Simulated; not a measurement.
## Cl on Al(111): change of the work function

How does Cl on the fcc site change the work function of Al(111) as the layer fills?

Main program and level: unnamed code; plane-wave DFT, PBE, built-in PAW.

## 1. Starting point

The cell holds 4 atoms: 4 Al. Cell: a = 2.864 Å, b = 2.864 Å, c = 25.015 Å, α = 90.0°, β = 90.0°, γ = 60.0°. Vacuum lies along c.

## 2. The clean slab

The bare slab comes first, as the zero from which every change is counted. The two lowest layers are held at bulk places and the upper ones relax. The dipole correction removes the false field that a one-sided slab makes across the periodic vacuum, so each face gets a flat vacuum level of its own.

input.yaml reads:

```yaml
crystal:
  lattice:
    - [2.8637824638, 0.0, 0.0]
    - [1.4318912319, 2.4801083646, 0.0]
    - [0.0, 0.0, 25.0148057707]
  atoms:
    - { symbol: Al, position: [0.0, 0.0, 0.3597869231] }
    - { symbol: Al, position: [0.3333333333, 0.3333333333, 0.4532623077] }
    - { symbol: Al, position: [0.6666666667, 0.6666666667, 0.5467376923] }
    - { symbol: Al, position: [0.0, 0.0, 0.6402130769] }
kpoints:
  mp_grid: { grid: [12, 12, 1] }
hamiltonian:
  xc: pbe
scf:
  occupations: { method: fermi_dirac, width: 0.1 }
  convergence: { dr2_threshold: 1.0e-08 }
efield:
  axis: 3
  dipole_correction: true
  ramp_position: 0.97
  ramp_width: 0.06
relax:
  f_tol: 0.02
  max_steps: 60
  constraints: [{ sites: [0, 1] }]
output:
  write_potential: true
  write_density: true
  volumetric_format: npy
```

The run is started by

```bash
$ dft run input.yaml --threads 2 --pin off --max-ram 3072MiB --backend cpu --events-out ev --progress --plain --runs-dir out
```

Numbers of over 12 decimals in the logs are rounded to 6 here.

The program printed:

```text
Engine: dft, aarch64-unknown-linux-gnu
Pseudopotentials: kind: paw
Pseudopotential: Al, paw, valence charge 3, recommended cutoff 420 eV (normal), Al.paw
Functional definition: PBE
  parameter kappa = 0.804
  parameter beta = 0.066725
  exchange = pbe_x(kappa = kappa, mu = beta*pi^2/3)
  correlation = pbe_c(beta = beta)
Crystal: 4 atoms, lattice volume = 177.667 Å³
Basis set: ecut = 420 eV, 3467 PW (Γ), exchange–correlation on 40×40×360 points (8 copies of the dense FFT grid, shifted against one another)
Bands: 10, of which v1, the nominal top of the filled ones, is band 6 counted from 1 (5 counted from 0)
Symmetry: 6 space group operations
k-points: 19 of 144 (time reversal used)
Non-local potential: Al, projectors of the file, l = 0: 2, l = 1: 2, l = 2: 1
PAW form: soft (Blöchl's): semilocal exchange-correlation on the pseudo side does not see the compensation charge
PAW one-centre angular grid: Al, 110 points (default); XC on 64 Gauss nodes
Initial density: superposition of atomic densities (neutral atoms: chi_scale 0, normalization atom), corrected by the library's trained network
Initial wavefunctions: pseudopotential atomic-orbital guess
Functional: x = pbe(κ = 0.804, μ = 0.219515), c = pbe(β = 0.066725)
SCF iter   1: F=—  HF=-2149.281065 eV  |F-HF|=—  |Δ(HF+E_count)|=         —  Δρ=1.37e-3  dr2=4.13e-2  ethr=1.77e-3  p=-0.000 e·Å  D=-1.79e-14 V/Å  ΔV_dip=0.00 eV  dr2_dipole=1.23e-6  V_vac-E_F(+/−)=3.96/3.96 eV  ⟨swp⟩=8.2  Hψ=1709  notcnv=0
efield: sawtooth ramp at fractional position 0.9700 (set: `efield.ramp_position`, or a place that a band, a saddle search or an elastic batch's reference lends), width 0.0600; the density the first Hamiltonian is built on has a dipole p = -0.000 e·Å; the dipole correction subtracts the counter field D = -1.79e-14 V/Å, which shifts the + side's vacuum level by +0.00 eV against the − side's; the planar-averaged density in the ramp window peaks in size at 6.8e-6 e/Å³
preconditioner: auto → LDOS  [metal: Δε(μ)=0.035 eV  Ē_g=6.481 eV  σ=0.100 eV  W_gap=0.09  n_scr=12 (ndim 8)  ℏωp=9.7 eV  f_vac=0.517  D(μ)=1.93/eV (n_scr^D=10)  β→1.0]
SCF iter   2: F=—  HF=-2149.278663 eV  |F-HF|=—  |Δ(HF+E_count)|=   2.40e-3  Δρ=4.15e-4  dr2=5.50e-4  ethr=3.44e-4  p=-0.000 e·Å  D=-2.16e-5 V/Å  ΔV_dip=0.00 eV  dr2_dipole=9.75e-7  V_vac-E_F(+/−)=4.05/4.05 eV  ⟨swp⟩=1.4  Hψ=364  notcnv=0
SCF iter   3: F=—  HF=-2149.278781 eV  |F-HF|=—  |Δ(HF+E_count)|=   1.18e-4  Δρ=1.46e-4  dr2=1.74e-4  ethr=4.59e-6  p=-0.000 e·Å  D=-1.14e-5 V/Å  ΔV_dip=0.00 eV  dr2_dipole=2.68e-9  V_vac-E_F(+/−)=4.05/4.05 eV  ⟨swp⟩=2.3  Hψ=349  notcnv=0
SCF iter   4: F=—  HF=-2149.278775 eV  |F-HF|=—  |Δ(HF+E_count)|=   6.25e-6  Δρ=2.72e-5  dr2=6.01e-6  ethr=1.45e-6  p=-0.000 e·Å  D=-4.98e-6 V/Å  ΔV_dip=0.00 eV  dr2_dipole=2.20e-9  V_vac-E_F(+/−)=4.05/4.05 eV  ⟨swp⟩=2.6  Hψ=311  notcnv=0
SCF iter   5: F=—  HF=-2149.278723 eV  |F-HF|=—  |Δ(HF+E_count)|=   5.25e-5  Δρ=8.22e-6  dr2=2.22e-7  ethr=5.01e-8  p=-0.000 e·Å  D=-2.02e-6 V/Å  ΔV_dip=0.00 eV  dr2_dipole=6.48e-11  V_vac-E_F(+/−)=4.05/4.05 eV  ⟨swp⟩=2.3  Hψ=315  notcnv=0
SCF iter   6: F=—  HF=-2149.278723 eV  |F-HF|=—  |Δ(HF+E_count)|=   3.20e-7  Δρ=1.90e-6  dr2=2.67e-8  ethr=1.85e-9  p=-0.000 e·Å  D=-6.66e-7 V/Å  ΔV_dip=0.00 eV  dr2_dipole=4.13e-15  V_vac-E_F(+/−)=4.05/4.05 eV  ⟨swp⟩=2.4  Hψ=314  notcnv=0
SCF iter   7: F=-2149.278723 eV  HF=-2149.278723 eV  |F-HF|=4.15e-9  |Δ(HF+E_count)|=   1.70e-8  Δρ=3.92e-7  dr2=9.37e-10  ethr=8.33e-11  p=-0.000 e·Å  D=-7.30e-8 V/Å  ΔV_dip=0.00 eV  dr2_dipole=1.46e-13  V_vac-E_F(+/−)=4.05/4.05 eV  ⟨swp⟩=9.1  Hψ=1233  notcnv=0
SCF 1 converged in 7 iterations: F = -2149.278723 eV  dr2 = 9.37e-10
  greatest PAW one-centre occupation: 0.462 electrons in one spin orbital (limit 2), on the Al atom at site 0 (counted from 0), in its partial waves of l = 0
relax step   1: F+E_penalty+E_count = -2149.27872285 eV  Δ(F+E_penalty+E_count) = +0.000e0 eV  max|allowed force component| = 1.320e-1 eV/Å  Δτ_max = 0.0000 Å  (7 SCF iters, accepted)
Initial density: handed on by an earlier stage of this run
Initial wavefunctions: those handed on with the density
iter 1 solved again at ethr=3.27e-4 eV; its pass at ethr=3.10e-3 eV (dr2=3.92e-2 eV) is discarded
SCF iter   1: F=—  HF=-2149.285072 eV  |F-HF|=—  |Δ(HF+E_count)|=         —  Δρ=1.34e-3  dr2=3.83e-2  ethr=3.27e-4  p=-0.000 e·Å  D=-7.52e-8 V/Å  ΔV_dip=0.00 eV  dr2_dipole=4.72e-3  V_vac-E_F(+/−)=4.05/4.05 eV  ⟨swp⟩=1.2  Hψ=1170  notcnv=0
efield: sawtooth ramp at fractional position 0.9700 (set: `efield.ramp_position`, or a place that a band, a saddle search or an elastic batch's reference lends), width 0.0600; the density the first Hamiltonian is built on has a dipole p = -0.000 e·Å; the dipole correction subtracts the counter field D = -7.52e-8 V/Å, which shifts the + side's vacuum level by +0.00 eV against the − side's; the planar-averaged density in the ramp window peaks in size at 1.7e-7 e/Å³
preconditioner: auto → LDOS  [metal: Δε(μ)=0.063 eV  Ē_g=6.503 eV  σ=0.100 eV  W_gap=0.15  n_scr=12 (ndim 8)  ℏωp=9.7 eV  f_vac=0.521  D(μ)=1.95/eV (n_scr^D=10)  β→1.0]
SCF iter   2: F=—  HF=-2149.281980 eV  |F-HF|=—  |Δ(HF+E_count)|=   3.09e-3  Δρ=4.25e-4  dr2=1.25e-3  ethr=3.19e-4  p=0.000 e·Å  D=1.82e-7 V/Å  ΔV_dip=-0.00 eV  dr2_dipole=2.59e-4  V_vac-E_F(+/−)=4.03/4.03 eV  ⟨swp⟩=2.1  Hψ=258  notcnv=0
SCF iter   3: F=—  HF=-2149.281849 eV  |F-HF|=—  |Δ(HF+E_count)|=   1.31e-4  Δρ=1.92e-4  dr2=2.96e-4  ethr=1.04e-5  p=0.000 e·Å  D=6.48e-5 V/Å  ΔV_dip=-0.00 eV  dr2_dipole=1.61e-6  V_vac-E_F(+/−)=4.02/4.02 eV  ⟨swp⟩=2.4  Hψ=337  notcnv=0
SCF iter   4: F=—  HF=-2149.281822 eV  |F-HF|=—  |Δ(HF+E_count)|=   2.67e-5  Δρ=2.12e-5  dr2=3.32e-6  ethr=2.46e-6  p=0.000 e·Å  D=8.41e-5 V/Å  ΔV_dip=-0.00 eV  dr2_dipole=8.88e-8  V_vac-E_F(+/−)=4.02/4.02 eV  ⟨swp⟩=2.3  Hψ=272  notcnv=0
SCF iter   5: F=—  HF=-2149.281817 eV  |F-HF|=—  |Δ(HF+E_count)|=   5.30e-6  Δρ=7.09e-6  dr2=1.97e-7  ethr=2.77e-8  p=0.000 e·Å  D=7.28e-5 V/Å  ΔV_dip=-0.00 eV  dr2_dipole=1.99e-8  V_vac-E_F(+/−)=4.02/4.02 eV  ⟨swp⟩=2.4  Hψ=343  notcnv=0
SCF iter   6: F=—  HF=-2149.281817 eV  |F-HF|=—  |Δ(HF+E_count)|=   1.41e-7  Δρ=1.36e-6  dr2=1.11e-8  ethr=1.64e-9  p=0.000 e·Å  D=6.54e-5 V/Å  ΔV_dip=-0.00 eV  dr2_dipole=2.37e-11  V_vac-E_F(+/−)=4.02/4.02 eV  ⟨swp⟩=2.5  Hψ=297  notcnv=0
SCF iter   7: F=-2149.281817 eV  HF=-2149.281817 eV  |F-HF|=2.26e-9  |Δ(HF+E_count)|=   5.33e-9  Δρ=3.42e-7  dr2=9.00e-10  ethr=8.33e-11  p=0.000 e·Å  D=6.31e-5 V/Å  ΔV_dip=-0.00 eV  dr2_dipole=5.33e-14  V_vac-E_F(+/−)=4.02/4.02 eV  ⟨swp⟩=9.1  Hψ=1236  notcnv=0
SCF 2 converged in 7 iterations: F = -2149.281817 eV  dr2 = 9.00e-10
  greatest PAW one-centre occupation: 0.463 electrons in one spin orbital (limit 2), on the Al atom at site 3 (counted from 0), in its partial waves of l = 0
relax step   2: F+E_penalty+E_count = -2149.28181683 eV  Δ(F+E_penalty+E_count) = -3.094e-3 eV  max|allowed force component| = 5.697e-2 eV/Å  Δτ_max = 0.0619 Å  (7 SCF iters, accepted)
SCF iter   1: F=—  HF=-2149.282212 eV  |F-HF|=—  |Δ(HF+E_count)|=         —  Δρ=2.15e-4  dr2=1.06e-3  ethr=4.10e-5  p=0.000 e·Å  D=6.31e-5 V/Å  ΔV_dip=-0.00 eV  dr2_dipole=1.83e-4  V_vac-E_F(+/−)=4.02/4.02 eV  ⟨swp⟩=2.3  Hψ=665  notcnv=0
efield: sawtooth ramp at fractional position 0.9700 (set: `efield.ramp_position`, or a place that a band, a saddle search or an elastic batch's reference lends), width 0.0600; the density the first Hamiltonian is built on has a dipole p = 0.000 e·Å; the dipole correction subtracts the counter field D = 6.31e-5 V/Å, which shifts the + side's vacuum level by -0.00 eV against the − side's; the planar-averaged density in the ramp window peaks in size at 5.2e-8 e/Å³
preconditioner: auto → LDOS  [metal: Δε(μ)=0.068 eV  Ē_g=6.492 eV  σ=0.100 eV  W_gap=0.16  n_scr=12 (ndim 8)  ℏωp=9.7 eV  f_vac=0.520  D(μ)=1.91/eV (n_scr^D=10)  β→1.0]
SCF iter   2: F=—  HF=-2149.282106 eV  |F-HF|=—  |Δ(HF+E_count)|=   1.05e-4  Δρ=1.28e-4  dr2=8.40e-5  ethr=8.82e-6  p=0.000 e·Å  D=7.97e-5 V/Å  ΔV_dip=-0.00 eV  dr2_dipole=8.18e-7  V_vac-E_F(+/−)=4.02/4.02 eV  ⟨swp⟩=1.6  Hψ=363  notcnv=0
SCF iter   3: F=—  HF=-2149.282096 eV  |F-HF|=—  |Δ(HF+E_count)|=   1.06e-5  Δρ=2.29e-5  dr2=9.96e-6  ethr=7.00e-7  p=-0.000 e·Å  D=-1.38e-5 V/Å  ΔV_dip=0.00 eV  dr2_dipole=1.95e-6  V_vac-E_F(+/−)=4.02/4.02 eV  ⟨swp⟩=2.7  Hψ=381  notcnv=0
SCF iter   4: F=—  HF=-2149.282096 eV  |F-HF|=—  |Δ(HF+E_count)|=   1.92e-7  Δρ=5.61e-6  dr2=6.74e-7  ethr=8.30e-8  p=-0.000 e·Å  D=-3.55e-5 V/Å  ΔV_dip=0.00 eV  dr2_dipole=1.17e-7  V_vac-E_F(+/−)=4.02/4.02 eV  ⟨swp⟩=1.4  Hψ=224  notcnv=0
SCF iter   5: F=-2149.282096 eV  HF=-2149.282096 eV  |F-HF|=7.79e-9  |Δ(HF+E_count)|=   4.76e-8  Δρ=9.72e-7  dr2=3.57e-9  ethr=8.33e-11  p=-0.000 e·Å  D=-4.17e-5 V/Å  ΔV_dip=0.00 eV  dr2_dipole=4.91e-10  V_vac-E_F(+/−)=4.02/4.02 eV  ⟨swp⟩=8.5  Hψ=1456  notcnv=0
SCF 3 converged in 5 iterations: F = -2149.282096 eV  dr2 = 3.57e-9
  greatest PAW one-centre occupation: 0.463 electrons in one spin orbital (limit 2), on the Al atom at site 0 (counted from 0), in its partial waves of l = 0
relax step   3: F+E_penalty+E_count = -2149.28209604 eV  Δ(F+E_penalty+E_count) = -2.792e-4 eV  max|allowed force component| = 2.389e-3 eV/Å  Δτ_max = 0.0093 Å  (5 SCF iters, accepted)
NSCF: frozen V_eff on 19 k-points
the band table was solved once a step of the walk had ended and its energy, with any forces and stress, was formed, with the checks that follow a solve (2035 applications of the Hamiltonian). They found nothing against the state; the energy, forces and stress were not computed again (output.eigenvalues in the input reference)
WARN: The input density's exchange-correlation potential varies sharply where the density is thin. Do not read a vacuum level from v_tot or v_xc, or from such a field of the output density. On a cell that repeats whose density bears no net charge and no dipole along the vacuum's axis use v_es (v_loc + v_h of the components); under efield.dipole_correction with no amplitude use v_es + v_field, which holds any external [...]
SCF converged after 5 iterations
Free energy (F): -2149.282096 eV
Harris-Foulkes:  -2149.282096 eV  (|F-HF|=7.79e-9)
Internal energy: -2149.219587 eV  (E = F + TS)
E sigma→0 (E₀):  -2149.250841 eV
Entropy (-TS):   -0.062509 eV (-15.627 meV/atom)
Fermi energy:    0.479266 eV
Dipole field:    D = -0.000073 V/Å  (p = -0.000072 e·Å, saw-weighted, corrected)
Work function:   Φ+ = 4.0205 eV   Φ− = 4.0187 eV
Levels:          The Fermi level and band energies are counted from a zero that moves with the ramp; work functions are not
--- Per-component energies (eV) ---
  E_band       = -44.413710
  E_kinetic    = 87.546440
  E_local      = -3014.590194  (includes V_loc(G=0)·N_el)
  E_nonlocal   = 41.703702
  E_hartree    = 1484.218628
  E_xc         = -156.809171
  E_vxc        = -112.957825  (∫ρ·V_xc dr)
  E_paw        = -1869.225999  (= ΣΔE_a)
  E_vpaw       = -14.554873  (= ΣTr[D̂ρ^β])
  E_aug_tail   = -0.000009  (compensation charges beyond the density's cutoff)
  E_efield     = 0.000000  (sawtooth field / dipole correction)
  E_vefield    = -0.000024  (∫n·V_field dr)
  E_ewald      = 1277.937017
  E_smearing   = -0.062509  (= −TS)
  E_closure    = -0.000000  (closes the sum)
  Σ components = -2149.282096   (vs F -2149.282096, Δ=0.00e0)
--- Forces (eV/Å), atoms counted from 1 ---
  atom   1  Al    -0.00000000     0.00000000     0.01001900
  atom   2  Al    -0.00000000     0.00000000    -0.01099822
  atom   3  Al     0.00000000    -0.00000000    -0.00139935
  atom   4  Al    -0.00000000    -0.00000000     0.00238930
  max |Σ_I F_I| component: 1.07e-5 eV/Å
--- Band table (eV; the first three rows and the last of 19) ---
  k-point 0: bands = ["-10.3221", "-9.2285", "-7.6200", "-5.3461", "-2.8883", "0.0394", "2.5925", "4.0136", "4.4355", "5.4494"]
  k-point 1: bands = ["-10.1555", "-9.0628", "-7.4556", "-5.1818", "-2.7320", "0.1950", "2.7478", "4.1769", "4.6017", "5.6108"]
  k-point 2: bands = ["-9.6568", "-8.5668", "-6.9634", "-4.6912", "-2.2635", "0.6555", "3.1920", "4.6420", "5.0801", "5.6506"]
  k-point 18: bands = ["-2.6054", "-2.5276", "-2.5272", "-1.6010", "-1.5972", "-1.4746", "-0.1635", "-0.1632", "0.8321", "2.3628"]
--- Relaxed structure (3 steps of the walk, 3 accepted, 0 SCFs on fresh bases) ---
  F+E_penalty+E_count = -2149.28209604 eV   max|allowed force component| = 2.389e-3 eV/Å
  atoms:
    - { symbol: Al, position: [0.0, 0.0, 0.3597869231] }
    - { symbol: Al, position: [0.333333, 0.333333, 0.453262] }
    - { symbol: Al, position: [0.666667, 0.666667, 0.544636] }
    - { symbol: Al, position: [0, 0, 0.637923] }
```

It took 8.9 s on 2 threads of Arm Neoverse N1, shared host; peak memory 0.35 GiB.

Relaxation path:

```tsv
step	energy less that of the first step (eV)	largest force component (eV/Å)
1	0.0000	0.1320
2	-0.0031	0.0570
3	-0.0034	0.0024
```

The run keeps the 6 symmetry operations that it works with, so distortions that break them were not tested.

The atoms that moved most (Å):

```tsv
atom	dx	dy	dz	length
Al4	0.000	0.000	-0.057	0.057
Al3	0.000	0.000	-0.053	0.053
```

This step gave:

```yaml
energy_at_zero_smearing: -2149.2508 eV
work_function_upper_face: 4.021 eV
dipole_along_the_normal: -7.20e-5 e·Å
```

Running mean over 2.338 Å of the planar mean; the ramp of the sawtooth is left out. Table of electron's electrostatic potential energy less the Fermi level by z:

```tsv
z (Å)	electron's electrostatic potential energy less the Fermi level (eV)
3.5	4.02
4.0	4.02
4.5	4.02
5.0	4.01
5.5	3.99
6.0	3.92
6.5	3.69
7.0	2.91
7.5	0.996
8.0	-1.37
8.5	-3.48
9.0	-4.40
9.5	-4.56
10.0	-4.58
10.5	-4.60
11.0	-4.61
11.5	-4.65
12.0	-4.78
12.5	-4.81
13.0	-4.77
13.5	-4.65
14.0	-4.62
14.5	-4.62
15.0	-4.59
15.5	-4.56
16.0	-4.37
16.5	-3.33
17.0	-1.17
17.5	1.19
18.0	3.02
18.5	3.72
19.0	3.93
19.5	3.99
20.0	4.01
20.5	4.02
21.0	4.02
21.5	4.02
```

The relaxation took 3 steps and lowered the energy by 0.0034 eV; the largest force on the free atoms ends at 0.0024 eV/Å.

The work function of the upper face is 4.02 eV.

[end of part 1 of 3]

[Logs are printed without paths, hosts, clocks, repeated set-up lines and the standing remarks that a program may print on its own settings, such as how far it seeks lower states.]

[Hosts, paths, dates, database ids (printed as entryN), source tags and the programs' standing remarks are cut or masked in the printed files.]

[Maps of the electrostatic potential energy from the program leave out the sawtooth potential of an applied field or a dipole correction, so their vacuum need not be flat; planar profiles and work functions include it.]
